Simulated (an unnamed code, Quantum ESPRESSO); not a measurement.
# STM maps of graphene, 4×4 cell, one C replaced by B, part 5 of 5

Aim: filled- and empty-state images of graphene, 4×4 cell, one C replaced by B in the Tersoff-Hamann picture.

Quantum ESPRESSO 7.5; plane-wave DFT, LDA, GBRV ultrasoft pseudopotentials; geometry and cross-check by the unnamed code with PAW datasets.

So far. Step 2 (Geometry from the unnamed code): The relaxation lowers the energy by 11 meV an atom. Step 4 (Potential by pp.x): The vacuum is flat to 0.1 meV/Å, so its level is well defined. Inside the slab the curve depends on the local part of the pseudopotentials; only the vacuum level has a meaning of its own.

## 10. Self-consistent run, with smearing = mv, degauss = 0.05, ecutwfc = 26 and ecutrho = 130

A sensitivity test on the input.

Level of this step: plane-wave DFT, LDA, GBRV ultrasoft pseudopotentials (Quantum ESPRESSO 7.5).

Contents of scf.w0.in:

```
&control
  prefix = 'scf.w0'
  outdir = './out'
  pseudo_dir = './pseudo'
  calculation = 'scf'
  tprnfor = .true.
/
&system
  ibrav = 0
  nat = 32
  ntyp = 2
  ecutwfc = 26
  ecutrho = 130
  occupations = 'smearing'
  smearing = 'mv'
  degauss = 0.05
  nspin = 2
  starting_magnetization(1) = 0.17
/
&electrons
  conv_thr = 1e-07
  mixing_beta = 0.4
  electron_maxstep = 120
  mixing_mode = 'local-TF'
/
ATOMIC_SPECIES
  B   10.8100  b_lda_v1.4.uspp.F.UPF
  C   12.0110  c_lda_v1.2.uspp.F.UPF
CELL_PARAMETERS angstrom
  9.86799999997411 0.00000000000000 0.00000000000000
  -4.93399999998706 8.54593868452242 0.00000000000000
  0.00000000000000 0.00000000000000 15.00000000000000
ATOMIC_POSITIONS crystal
  B   0.166666666667 0.083333333333 0.500000000000
  C   0.165375239518 0.334778632163 0.500000000000
  C   0.166839282374 0.583419641187 0.500000000000
  C   0.165375239518 0.830596607355 0.500000000000
  C   0.419403392645 0.084624760482 0.500000000000
  C   0.419403392645 0.334778632163 0.500000000000
  C   0.416352177014 0.582704354027 0.500000000000
  C   0.416352177014 0.833647822986 0.500000000000
  C   0.666580358813 0.083160717626 0.500000000000
  C   0.667113846028 0.333556923014 0.500000000000
  C   0.666580358813 0.583419641187 0.500000000000
  C   0.667295645973 0.833647822986 0.500000000000
  C   0.915221367837 0.084624760482 0.500000000000
  C   0.916443076986 0.333556923014 0.500000000000
  C   0.916443076986 0.582886153972 0.500000000000
  C   0.915221367837 0.830596607355 0.500000000000
  C   0.079708565577 0.170291434423 0.500000000000
  C   0.083108708073 0.417783532986 0.500000000000
  C   0.083108708073 0.665325175087 0.500000000000
  C   0.079708565577 0.909417131153 0.500000000000
  C   0.340582868847 0.170291434423 0.500000000000
  C   0.333516361716 0.417032723431 0.500000000000
  C   0.332976073300 0.666488036650 0.500000000000
  C   0.333516361716 0.916483638284 0.500000000000
  C   0.584674824913 0.166891291927 0.500000000000
  C   0.584674824913 0.417783532986 0.500000000000
  C   0.583511963350 0.666488036650 0.500000000000
  C   0.583511963350 0.917023926700 0.500000000000
  C   0.832216467014 0.166891291927 0.500000000000
  C   0.833333333333 0.416666666667 0.500000000000
  C   0.832216467014 0.665325175087 0.500000000000
  C   0.832967276569 0.916483638284 0.500000000000
K_POINTS automatic
  3 3 1 0 0 0
```

On the command line:

```
> OMP_NUM_THREADS=1 mpirun -n 8 pw.x -nk 1 -in scf.w0.in > scf.w0.out
```

The program printed:

```text
[banner, memory and clock lines left out]
Program PWSCF v.7.5 starts
[citation notice left out]

[...]
Message from routine setup:
[...]
bravais-lattice index     =            0
     lattice parameter (alat)  =      18.6478  a.u.
     unit-cell volume          =    8536.4396 (a.u.)^3
     number of atoms/cell      =           32
     number of atomic types    =            2
     number of electrons       =       127.00
     number of Kohn-Sham states=           77
     kinetic-energy cutoff     =      26.0000  Ry
     charge density cutoff     =     130.0000  Ry
     scf convergence threshold =      1.0E-07
     mixing beta               =       0.4000
     number of iterations used =            8  local-TF  mixing
     Exchange-correlation= SLA  PZ   NOGX NOGC
                           (   1   1   0   0   0   0   0)

[...]
PseudoPot. # 1 for B  read from file:
     ./pseudo/b_lda_v1.4.uspp.F.UPF
     Pseudo is Ultrasoft + core correction, Zval =  3.0
     Generated by new atomic code, or converted to UPF format
     Using radial grid of  781 points,  4 beta functions with:
                l(1) =   0
                l(2) =   0
                l(3) =   1
                l(4) =   1
     Q(r) pseudized with  8 coefficients,  rinner =    1.100   1.100   1.100

     PseudoPot. # 2 for C  read from file:
     ./pseudo/c_lda_v1.2.uspp.F.UPF
     Pseudo is Ultrasoft + core correction, Zval =  4.0
     Generated by new atomic code, or converted to UPF format
     Using radial grid of  721 points,  4 beta functions with:
                l(1) =   0
                l(2) =   0
                l(3) =   1
                l(4) =   1
     Q(r) pseudized with  8 coefficients,  rinner =    1.100   1.100   1.100

     atomic species   valence    mass     pseudopotential
     B                 3.00    10.81000     B ( 1.00)
     C                 4.00    12.01100     C ( 1.00)

     Starting magnetic structure
     atomic species   magnetization
     B               0.170
     C               0.000

     12 Sym. Ops. (no inversion) found ( 8 have fractional translation)

[...]
number of k points=     3  Marzari-Vanderbilt smearing, width (Ry)=  0.0500
[...]
Dense  grid:   213709 G-vectors     FFT dimensions: (  72,  72, 108)

     Smooth grid:   152763 G-vectors     FFT dimensions: (  64,  64,  96)

     Generating pointlists ...
     new r_m :   0.0621 (alat units)  1.1586 (a.u.) for type    1
     new r_m :   0.0588 (alat units)  1.0961 (a.u.) for type    2

     Initial potential from superposition of free atoms

     starting charge     126.9987, renormalised to     127.0000

     negative rho (up, down):  2.884E-03 2.895E-03
     Starting wfcs are  128 randomized atomic wfcs

     Self-consistent Calculation

     iteration #  1     ecut=    26.00 Ry     beta= 0.40
     Davidson diagonalization with overlap
     ethr =  1.00E-02,  avg # of iterations =  2.0

     negative rho (up, down):  1.885E-05 1.890E-05

     total energy              =    -364.48286289 Ry
     estimated scf accuracy    <       3.58005797 Ry

     total magnetization       =     0.05 Bohr mag/cell
     absolute magnetization    =     0.11 Bohr mag/cell

     iteration #  2     ecut=    26.00 Ry     beta= 0.40
[...]
total energy              =    -363.30452765 Ry
     estimated scf accuracy    <       2.05497758 Ry

     total magnetization       =     0.04 Bohr mag/cell
     absolute magnetization    =     0.08 Bohr mag/cell

     iteration #  3     ecut=    26.00 Ry     beta= 0.40
[...]
total energy              =    -363.61494447 Ry
     estimated scf accuracy    <       0.18188636 Ry

     total magnetization       =    -0.01 Bohr mag/cell
     absolute magnetization    =     0.02 Bohr mag/cell

     iteration #  4     ecut=    26.00 Ry     beta= 0.40
[...]
total energy              =    -363.55036983 Ry
     estimated scf accuracy    <       0.16469852 Ry

     total magnetization       =     0.01 Bohr mag/cell
     absolute magnetization    =     0.02 Bohr mag/cell

     iteration #  5     ecut=    26.00 Ry     beta= 0.40
[...]
total energy              =    -363.55199514 Ry
     estimated scf accuracy    <       0.04573007 Ry

     total magnetization       =    -0.00 Bohr mag/cell
     absolute magnetization    =     0.00 Bohr mag/cell

     iteration #  6     ecut=    26.00 Ry     beta= 0.40
[...]
negative rho (up, down):  6.765E-03 6.800E-03

[...]
total energy              =    -363.55322366 Ry
     estimated scf accuracy    <       0.03153139 Ry

     total magnetization       =    -0.00 Bohr mag/cell
     absolute magnetization    =     0.00 Bohr mag/cell

[...]
iteration # 12     ecut=    26.00 Ry     beta= 0.40
[...]
negative rho (up, down):  1.713E-03 1.713E-03

[...]
total energy              =    -363.54840142 Ry
     estimated scf accuracy    <       0.00001048 Ry

     total magnetization       =    -0.00 Bohr mag/cell
     absolute magnetization    =     0.00 Bohr mag/cell

     iteration # 13     ecut=    26.00 Ry     beta= 0.40
[...]
negative rho (up, down):  1.230E-03 1.230E-03

[...]
total energy              =    -363.54840315 Ry
     estimated scf accuracy    <       0.00000675 Ry

     total magnetization       =    -0.00 Bohr mag/cell
     absolute magnetization    =     0.00 Bohr mag/cell

     iteration # 14     ecut=    26.00 Ry     beta= 0.40
[...]
negative rho (up, down):  1.266E-03 1.266E-03

[...]
total energy              =    -363.54840460 Ry
     estimated scf accuracy    <       0.00000062 Ry

     total magnetization       =    -0.00 Bohr mag/cell
     absolute magnetization    =     0.00 Bohr mag/cell

     iteration # 15     ecut=    26.00 Ry     beta= 0.40
[...]
negative rho (up, down):  1.265E-03 1.265E-03

     Magnetic moment per site  (integrated on atomic sphere of radius R)
     atom   1 (R=0.062)  charge=  1.0187  magn= -0.0000
     atom   2 (R=0.059)  charge=  1.6692  magn= -0.0000
     atom   3 (R=0.059)  charge=  1.6733  magn= -0.0000
     atom   4 (R=0.059)  charge=  1.6692  magn= -0.0000
     atom   5 (R=0.059)  charge=  1.6692  magn= -0.0000
     atom   6 (R=0.059)  charge=  1.6692  magn= -0.0000
     atom   7 (R=0.059)  charge=  1.6611  magn= -0.0000
     atom   8 (R=0.059)  charge=  1.6611  magn= -0.0000
     atom   9 (R=0.059)  charge=  1.6733  magn= -0.0000
     atom  10 (R=0.059)  charge=  1.6641  magn= -0.0000
     atom  11 (R=0.059)  charge=  1.6733  magn= -0.0000
     atom  12 (R=0.059)  charge=  1.6611  magn= -0.0000
     atom  13 (R=0.059)  charge=  1.6692  magn= -0.0000
     atom  14 (R=0.059)  charge=  1.6641  magn= -0.0000
     atom  15 (R=0.059)  charge=  1.6641  magn= -0.0000
     atom  16 (R=0.059)  charge=  1.6692  magn= -0.0000
     atom  17 (R=0.059)  charge=  1.6794  magn=  0.0000
     atom  18 (R=0.059)  charge=  1.6730  magn=  0.0000
     atom  19 (R=0.059)  charge=  1.6730  magn=  0.0000
     atom  20 (R=0.059)  charge=  1.6794  magn=  0.0000
     atom  21 (R=0.059)  charge=  1.6794  magn=  0.0000
     atom  22 (R=0.059)  charge=  1.6543  magn= -0.0000
     atom  23 (R=0.059)  charge=  1.6592  magn= -0.0000
     atom  24 (R=0.059)  charge=  1.6543  magn= -0.0000
     atom  25 (R=0.059)  charge=  1.6730  magn=  0.0000
     atom  26 (R=0.059)  charge=  1.6730  magn=  0.0000
     atom  27 (R=0.059)  charge=  1.6592  magn= -0.0000
     atom  28 (R=0.059)  charge=  1.6592  magn= -0.0000
     atom  29 (R=0.059)  charge=  1.6730  magn=  0.0000
     atom  30 (R=0.059)  charge=  1.6659  magn=  0.0000
     atom  31 (R=0.059)  charge=  1.6730  magn=  0.0000
     atom  32 (R=0.059)  charge=  1.6543  magn= -0.0000

[...]
End of self-consistent calculation

 ------ SPIN UP ------------

          k = 0.0000 0.0000 0.0000 ( 18995 PWs)   bands (ev):

   -21.2992 -20.0057 -19.9863 -19.9863 -19.7775 -19.7775 -18.9744 -17.1316
   -17.0981 -17.0981 -16.9556 -16.9556 -16.6898 -15.9982 -15.9982 -15.4601
   -15.0113 -15.0113 -14.3657 -12.5301 -12.5301 -12.3498 -12.1434 -12.1434
   -11.4948 -11.0862 -11.0176 -11.0176 -10.6181 -10.5676 -10.5676  -9.6490
    -9.3827  -9.3689  -9.3689  -9.0601  -9.0601  -8.4434  -8.2034  -8.2034
    -8.1928  -8.0612  -8.0397  -8.0397  -7.8744  -7.8744  -7.2792  -7.1129
    -7.0770  -7.0770  -7.0373  -6.1771  -6.1771  -4.8103  -4.8086  -4.8086
    -4.7517  -4.7517  -4.6862  -4.5028  -4.5028  -4.3075  -4.3075  -3.4113
    -0.3377  -0.3377  -0.2611   0.6792   0.6792   0.8547   0.9856   0.9856
     1.3290   1.5151   2.3329   2.5923   3.2648

          k = 0.0000 0.3849 0.0000 ( 19110 PWs)   bands (ev):

   -21.1580 -20.6638 -20.2149 -19.9478 -19.2359 -19.1135 -18.4962 -18.3014
   -18.0201 -17.1836 -16.8954 -16.8421 -16.3754 -15.9941 -15.6573 -15.1940
   -14.3583 -14.1863 -13.8405 -13.6911 -13.3236 -13.1835 -12.5852 -11.6668
   -11.6510 -11.3342 -11.2096 -10.9344 -10.2732 -10.0256 -10.0065  -9.7823
    -9.4671  -9.4050  -9.1438  -8.8751  -8.8734  -8.7112  -8.3522  -8.3408
    -8.1622  -8.1333  -8.0083  -7.9221  -7.6094  -7.3476  -7.2093  -7.1156
    -7.0957  -6.8596  -6.5080  -6.3684  -6.1353  -5.9579  -5.9292  -5.1176
    -5.0073  -4.7241  -4.7150  -4.7039  -4.4297  -4.0181  -3.3907  -2.9557
    -0.7126  -0.5417  -0.0537   0.0004   0.5653   0.6800   0.9279   1.5495
     2.2149   2.4477   2.5294   2.6610   2.8142

[...]
the Fermi energy is    -2.8566 ev

!    total energy              =    -363.54840392 Ry
     estimated scf accuracy    <       0.00000010 Ry
     smearing contrib. (-TS)   =       0.01783699 Ry
     internal energy E=F+TS    =    -363.56624090 Ry

     The total energy is F=E-TS. E is the sum of the following terms:
     one-electron contribution =   -2475.68200526 Ry
     hartree contribution      =    1259.03728385 Ry
     xc contribution           =    -114.89243059 Ry
     ewald contribution        =     967.97091109 Ry

     total magnetization       =    -0.00 Bohr mag/cell
     absolute magnetization    =     0.00 Bohr mag/cell

     convergence has been achieved in  15 iterations

     negative rho (up, down):  1.265E-03 1.265E-03

     Forces acting on atoms (cartesian axes, Ry/au):

     atom    1 type  1   force =     0.00000000    0.00000000    0.00000000
     atom    2 type  2   force =    -0.00049096   -0.00258621    0.00000000
     atom    3 type  2   force =    -0.00114211   -0.00065940    0.00000000
     atom    4 type  2   force =    -0.00248521    0.00086793    0.00000000
     atom    5 type  2   force =    -0.00199425    0.00171829   -0.00000000
     atom    6 type  2   force =     0.00049096   -0.00258621    0.00000000
     atom    7 type  2   force =     0.00000000   -0.00172005    0.00000000
     atom    8 type  2   force =    -0.00148960    0.00086002   -0.00000000
     atom    9 type  2   force =    -0.00000000    0.00131880    0.00000000
     atom   10 type  2   force =    -0.00017146   -0.00009899   -0.00000000
     atom   11 type  2   force =     0.00114211   -0.00065940    0.00000000
     atom   12 type  2   force =     0.00148960    0.00086002   -0.00000000
     atom   13 type  2   force =     0.00199425    0.00171829    0.00000000
     atom   14 type  2   force =     0.00017146   -0.00009899    0.00000000
     atom   15 type  2   force =    -0.00000000    0.00019799   -0.00000000
     atom   16 type  2   force =     0.00248521    0.00086793    0.00000000
     atom   17 type  2   force =    -0.00742501    0.00428683    0.00000000
     atom   18 type  2   force =    -0.00095042    0.00064911    0.00000000
     atom   19 type  2   force =     0.00008694   -0.00114764    0.00000000
     atom   20 type  2   force =     0.00000000   -0.00857367    0.00000000
     atom   21 type  2   force =     0.00742501    0.00428683    0.00000000
     atom   22 type  2   force =     0.00000000    0.00187108    0.00000000
     atom   23 type  2   force =    -0.00065137   -0.00037607    0.00000000
     atom   24 type  2   force =     0.00162040   -0.00093554   -0.00000000
     atom   25 type  2   force =     0.00103736    0.00049853    0.00000000
     atom   26 type  2   force =     0.00095042    0.00064911   -0.00000000
     atom   27 type  2   force =     0.00065137   -0.00037607   -0.00000000
     atom   28 type  2   force =     0.00000000    0.00075213    0.00000000
     atom   29 type  2   force =    -0.00103736    0.00049853    0.00000000
     atom   30 type  2   force =     0.00000000    0.00000000    0.00000000
     atom   31 type  2   force =    -0.00008694   -0.00114764    0.00000000
     atom   32 type  2   force =    -0.00162040   -0.00093554    0.00000000

     Total force =     0.017218     Total SCF correction =     0.000540

[...]
```

The changed values were drawn from a wide range, not chosen for quality; the comparison shows what they did here together.

Beside the run it was changed from:

| quantity | this run | unchanged run | difference |
| --- | --- | --- | --- |
| free energy (eV) | -4946.328 | -4946.897 | 0.57 |
| SCF iterations | 15 | 17 |  |

The free energy moves by +18 meV an atom.

## 11. Ground state, with degaus = 40

Another try, with an input changed as a hurried user might.

Contents of scf.bad.in:

```
&control
  prefix = 'scf.bad'
  outdir = './out'
  pseudo_dir = './pseudo'
  calculation = 'scf'
  tprnfor = .true.
/
&system
  ibrav = 0
  nat = 32
  ntyp = 2
  ecutwfc = 40
  ecutrho = 200
  occupations = 'smearing'
  smearing = 'gaussian'
  degauss = 0.01
  degaus = 40
  nspin = 2
  starting_magnetization(1) = 0.17
/
&electrons
  conv_thr = 1e-07
  mixing_beta = 0.4
  electron_maxstep = 100
  mixing_mode = 'local-TF'
/
ATOMIC_SPECIES
  B   10.8100  b_lda_v1.4.uspp.F.UPF
  C   12.0110  c_lda_v1.2.uspp.F.UPF
CELL_PARAMETERS angstrom
  9.86799999997411 0.00000000000000 0.00000000000000
  -4.93399999998706 8.54593868452242 0.00000000000000
  0.00000000000000 0.00000000000000 15.00000000000000
ATOMIC_POSITIONS crystal
  B   0.166666666667 0.083333333333 0.500000000000
  C   0.165375239518 0.334778632163 0.500000000000
  C   0.166839282374 0.583419641187 0.500000000000
  C   0.165375239518 0.830596607355 0.500000000000
  C   0.419403392645 0.084624760482 0.500000000000
  C   0.419403392645 0.334778632163 0.500000000000
  C   0.416352177014 0.582704354027 0.500000000000
  C   0.416352177014 0.833647822986 0.500000000000
  C   0.666580358813 0.083160717626 0.500000000000
  C   0.667113846028 0.333556923014 0.500000000000
  C   0.666580358813 0.583419641187 0.500000000000
  C   0.667295645973 0.833647822986 0.500000000000
  C   0.915221367837 0.084624760482 0.500000000000
  C   0.916443076986 0.333556923014 0.500000000000
  C   0.916443076986 0.582886153972 0.500000000000
  C   0.915221367837 0.830596607355 0.500000000000
  C   0.079708565577 0.170291434423 0.500000000000
  C   0.083108708073 0.417783532986 0.500000000000
  C   0.083108708073 0.665325175087 0.500000000000
  C   0.079708565577 0.909417131153 0.500000000000
  C   0.340582868847 0.170291434423 0.500000000000
  C   0.333516361716 0.417032723431 0.500000000000
  C   0.332976073300 0.666488036650 0.500000000000
  C   0.333516361716 0.916483638284 0.500000000000
  C   0.584674824913 0.166891291927 0.500000000000
  C   0.584674824913 0.417783532986 0.500000000000
  C   0.583511963350 0.666488036650 0.500000000000
  C   0.583511963350 0.917023926700 0.500000000000
  C   0.832216467014 0.166891291927 0.500000000000
  C   0.833333333333 0.416666666667 0.500000000000
  C   0.832216467014 0.665325175087 0.500000000000
  C   0.832967276569 0.916483638284 0.500000000000
K_POINTS automatic
  3 3 1 0 0 0
```

On the command line:

```
> OMP_NUM_THREADS=1 mpirun -n 8 pw.x -nk 1 -in scf.bad.in > scf.bad.out
```

The program printed:

```text
[banner, memory and clock lines left out]
Program PWSCF v.7.5 starts

          URL

 %%%%%%%%%%%%%%%%%%%%%%%%%%%%%%%%%%%%%%%%%%%%%%%%%%%%%%%%%%%%%%%%%%%%%%%%%%%%%%
     Error in routine  read_namelists (1):
      bad line in namelist &system: "  degaus = 40" (error could be in the previous line)
 %%%%%%%%%%%%%%%%%%%%%%%%%%%%%%%%%%%%%%%%%%%%%%%%%%%%%%%%%%%%%%%%%%%%%%%%%%%%%%

     stopping ...
[the rest left out]
```

The program refused the input before any cycle.

The program's message: “Error in routine  read_namelists (1): bad line in namelist &system: "  degaus = 40" (error could be in the previous line)”

A key was misspelt on purpose.

The message: “read_namelists (1): bad line in namelist &system: " degaus = 40" (error could be in the previous line)”. The namelist reader stops at a key that the namelist doesn't hold; the line has to be put right or, where the proper key already stands in the input, deleted.

## 12. Outcome

* corrugation, -1 to 0 eV, current set at 2.5 Å: 1.48 Å
* corrugation, -1 to 0 eV, current set at 3.5 Å (noise, see below): 2.68 Å
* corrugation, 0 to 1 eV, current set at 2.5 Å: 1.62 Å
* corrugation, -0.4 to 0.4 eV, current set at 2.5 Å: 1.41 Å
* work function: 5.45 eV

**Reading.** The largest range of heights, 1.62 Å, belongs to the window 0 to 1 eV. For filled states (-1 to 0 eV) the brightest point lies 0.0 Å, in the plane, from a top B atom, and the map's contrast (largest over least) is 83. For empty states (0 to 1 eV) the brightest point lies 0.0 Å, in the plane, from a top B atom, and the map's contrast (largest over least) is 82. A free electron at the Fermi level would decay with κ = 0.512 √5.45 = 1.20 1/Å; the first window decays with 1.74 1/Å, as deeper states and momentum along the surface both add to κ. 1 of the pw.x corrugations grow as the tip is drawn back, which a decaying tail can't do: so far out the density is near the noise of the grid. They are marked and left out of the comparison. Corrugations from the two codes differ by at most 0.08 Å. The unnamed code ran under PBE. The images are Tersoff-Hamann maps for an s-wave tip at heights below those of a real microscope, with no tip-induced band bending.

[Logs are printed without paths, hosts, clocks, repeated set-up lines and the standing remarks that a program may print on its own settings, such as how far it seeks lower states.]

[Hosts, paths, dates, database ids (printed as entryN), source tags and the programs' standing remarks are cut or masked in the printed files.]

[Maps of the electrostatic potential energy from the unnamed code leave out the sawtooth potential of an applied field or a dipole correction, so their vacuum need not be flat; planar profiles and work functions include it.]
